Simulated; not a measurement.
# What other settings do to the phonons of HfSi (model cell, started as NiAs type), part 2 of 2

Wanted: the effect of changed and faulty phonon settings on HfSi (model cell, started as NiAs type).

DFT PBE, scalar-relativistic, plane waves, PAW.

So far. Step 2 (Linear response at the zone centre): Before it was imposed, the acoustic sum rule was missed by 4.2e-5 eV/Å². Small misses are needed for a sound result but don't prove that mesh and cutoff are converged. The lowest optical mode is real, 107 cm⁻¹. Step 3 (Response at finite wavevector): Symmetry leaves 2 wavevectors to solve. The lowest mode among them, the acoustic zeros apart, lies at q = (0, -0.5, 0) and is real, 73.2 cm⁻¹.

The structure was built from a prototype and need not be the compound's stable phase.

## Step 6: Test: Methfessel-Paxton smearing 0.05 eV

The change under test: Methfessel-Paxton smearing 0.05 eV. Smearing changes how the states near the Fermi level or the gap screen a displacement.

Contents of input.yaml:

```yaml
crystal:
  lattice:
    - [3.7389488767, 2.958e-06, 0.0]
    - [-1.869477, 3.2380232317, 0.0]
    - [0.0, 0.0, 6.6494241511]
  atoms:
    - { symbol: Hf, position: [0.0, 0.0, 0.0] }
    - { symbol: Hf, position: [0.0, 0.0, 0.5] }
    - { symbol: Si, position: [0.3333333333, 0.6666666667, 0.25] }
    - { symbol: Si, position: [0.6666666667, 0.3333333333, 0.75] }
kpoints:
  mp_grid: { grid: [12, 12, 6] }
hamiltonian:
  xc: pbe
scf:
  occupations: { method: methfessel_paxton, width: 0.05 }
output:
  eigenvalues: true
phonons:
  method: dfpt
  qmesh: [2, 2, 1]
  temperatures: { t_max: 1000, t_step: 50 }
  qpath:
    path:
      - [[0.0, 0.0, 0.0], [0.5, 0.0, 0.0], [0.33333333, 0.33333333, 0.0], [0.0, 0.0, 0.0], [0.0, 0.0, 0.5], [0.5, 0.0, 0.5], [0.33333333, 0.33333333, 0.5], [0.0, 0.0, 0.5]]
      - [[0.5, 0.0, 0.5], [0.5, 0.0, 0.0]]
      - [[0.33333333, 0.33333333, 0.5], [0.33333333, 0.33333333, 0.0]]
    npoints: 10
```

Run with:

```console
$ dft run input.yaml --threads 4 --pin off --max-ram 7168MiB --backend cpu --events-out ev --progress --plain --runs-dir out
```

Numbers of over 12 decimals in the logs are rounded to 6 here.

Output:

```text
Engine: dft, aarch64-unknown-linux-gnu
Pseudopotentials: kind: paw
Pseudopotential: Hf, paw, valence charge 26, recommended cutoff 420 eV (normal), Hf.paw
Pseudopotential: Si, paw, valence charge 4, recommended cutoff 420 eV (normal), Si.paw
Functional definition: PBE
  parameter kappa = 0.804
  parameter beta = 0.066725
  exchange = pbe_x(kappa = kappa, mu = beta*pi^2/3)
  correlation = pbe_c(beta = beta)
Crystal: 4 atoms, lattice volume = 80.503 Å³
Basis set: ecut = 420 eV, 1583 PW (Γ), exchange–correlation on 50×50×96 points (8 copies of the dense FFT grid, shifted against one another)
Bands: 36, of which v1, the nominal top of the filled ones, is band 30 counted from 1 (29 counted from 0)
Symmetry: 24 space group operations
k-points: 76 of 864
Non-local potential: Hf, projectors of the file, l = 0: 3, l = 1: 2, l = 2: 2, l = 3: 3
Non-local potential: Si, projectors of the file, l = 0: 2, l = 1: 2, l = 2: 2
PAW form: soft (Blöchl's): semilocal exchange-correlation on the pseudo side does not see the compensation charge
PAW one-centre angular grid: Hf, 590 points (default); XC on 64 Gauss nodes
PAW one-centre angular grid: Si, 110 points (default); XC on 64 Gauss nodes
Initial density: superposition of atomic densities (neutral atoms: chi_scale 0, normalization atom), corrected by the library's trained network
Initial wavefunctions: pseudopotential atomic-orbital guess
Functional: x = pbe(κ = 0.804, μ = 0.219515), c = pbe(β = 0.066725)
SCF iter   1: F=—  HF=-32716.105140 eV  |F-HF|=—  |Δ(HF+E_count)|=         —  Δρ=3.28e-3  dr2=1.10e-2  ethr=1.77e-3  ⟨swp⟩=5.9  Hψ=10029  notcnv=0
preconditioner: auto → Kerker (q_TF=auto, 2.598 Å⁻¹)  [metal: Δε(μ)=0.034 eV  Ē_g=15.846 eV  σ=0.050 eV  W_gap=0.48  n_scr=22 (ndim 8)  ℏωp=31.0 eV  f_vac=0.000  D(μ)=1.35/eV (n_scr^D=2)]
SCF iter   2: F=—  HF=-32716.104413 eV  |F-HF|=—  |Δ(HF+E_count)|=   7.26e-4  S|Δr|=    0.00e0  Δρ=2.15e-3  dr2=5.07e-3  ethr=1.84e-5  ⟨swp⟩=2.0  Hψ=3662  notcnv=0  defer=1
preconditioner: auto → Resta (q_TF=auto, 2.598 Å⁻¹)  ε∞=4.8  [insulator: Δε(μ)=0.037 eV  Ē_g=15.854 eV  σ=0.050 eV  W_gap=0.52  n_scr=22 (ndim 8)  ℏωp=31.0 eV  f_vac=0.000  D(μ)=1.41/eV (n_scr^D=2)  ε∞_Penn≈4.8]
SCF iter   3: F=—  HF=-32716.103333 eV  |F-HF|=—  |Δ(HF+E_count)|=   1.08e-3  S|Δr|=    0.00e0  Δρ=2.95e-4  dr2=8.13e-5  ethr=8.45e-6  ⟨swp⟩=2.0  Hψ=3223  notcnv=0  defer=1
SCF iter   4: F=—  HF=-32716.103336 eV  |F-HF|=—  |Δ(HF+E_count)|=   2.70e-6  S|Δr|=    0.00e0  Δρ=1.60e-4  dr2=1.45e-5  ethr=1.36e-7  ⟨swp⟩=2.0  Hψ=4817  notcnv=0  defer=1
SCF iter   5: F=—  HF=-32716.103336 eV  |F-HF|=—  |Δ(HF+E_count)|=   1.55e-7  S|Δr|=    0.00e0  Δρ=7.04e-5  dr2=3.06e-6  ethr=2.42e-8  ⟨swp⟩=2.0  Hψ=4906  notcnv=0  defer=1
SCF iter   6: F=—  HF=-32716.103332 eV  |F-HF|=—  |Δ(HF+E_count)|=   3.49e-6  S|Δr|=    0.00e0  Δρ=2.74e-5  dr2=4.82e-7  ethr=5.11e-9  ⟨swp⟩=2.0  Hψ=4247  notcnv=0  defer=1
SCF iter   7: F=—  HF=-32716.103332 eV  |F-HF|=—  |Δ(HF+E_count)|=   3.19e-8  S|Δr|=    0.00e0  Δρ=5.53e-6  dr2=1.91e-8  ethr=8.03e-10  ⟨swp⟩=2.0  Hψ=4298  notcnv=0  defer=1
SCF iter   8: F=—  HF=-32716.103332 eV  |F-HF|=—  |Δ(HF+E_count)|=   9.75e-9  S|Δr|=    0.00e0  Δρ=9.27e-7  dr2=4.38e-10  ethr=3.18e-11  ⟨swp⟩=2.0  Hψ=4590  notcnv=0  defer=1
SCF iter   9: F=-32716.103332 eV  HF=-32716.103332 eV  |F-HF|=1.46e-11  |Δ(HF+E_count)|=  9.82e-11  S|Δr|=    0.00e0  Δρ=1.28e-7  dr2=8.21e-12  ethr=1.00e-12  ⟨swp⟩=8.2  Hψ=16072  notcnv=0
SCF 1 converged in 9 iterations: F = -32716.103332 eV  dr2 = 8.21e-12
[...]
phonons: the bands overlap, so this run is a metal and interpolates without the dipole-dipole term. If the crystal is really an insulator or semiconductor, its LO-TO splitting is missing
NSCF: frozen V_eff on 76 k-points
NSCF: frozen V_eff on 436 k-points
DFPT response loops at q = (0, 0, 0) (fractional): preconditioner auto → Kerker (q_TF=auto, 2.598 Å⁻¹) (partly filled bands, converged f_vac=0.000); β = 1.00, the filter's whole step (`scf.mixing.beta` (0.50) is not read by the response loops under this deck's `scf.mixing.preconditioner`; to damp them name `kerker` or `kerker_dos`, under which they read `scf.mixing.beta`, and type it under 1.00, their step now; both keys bind the ground state too); Broyden in place of MSR1
```

Elapsed: 78 s, on 4 threads of Arm Neoverse V1, shared host; peak memory 2.5 GiB.

The run was cut off at the time limit after its SCF cycle had converged; no result of it is taken.

The program's message: “Warning: RAYON”

## Step 7: What came out

```json
{
  "highest optical mode at the zone centre (no LO-TO term), base": "352 cm⁻¹",
  "lowest optical zone-centre mode, base": "107 cm⁻¹"
}
```

**Reading.** With a path without a q mesh the run was refused at the start: a path without a q mesh. With Fermi-Dirac smearing 0.25 eV the run was stopped at its time limit after 78 s, which says nothing on the setting. With Methfessel-Paxton smearing 0.05 eV the run was stopped at its time limit after 78 s, which says nothing on the setting. The q mesh is too sparse to interpolate, so only the solved wavevectors are given. With no gap, or one that is small against the smearing, the frequencies hang on the k mesh and the smearing, most of all near Kohn anomalies. Spin-orbit coupling is left out, which can matter for the heavy elements here. The starting cell was built on a prototype and not taken from a measurement, so the phase need not exist. These are harmonic frequencies at zero temperature: anharmonic shifts, linewidths and thermal expansion are left out.

[Logs are printed without paths, hosts, clocks, repeated set-up lines and the standing remarks that a program may print on its own settings, such as how far it seeks lower states.]

[Hosts, paths, dates, database ids (printed as entryN), source tags and the programs' standing remarks are cut or masked in the printed files.]
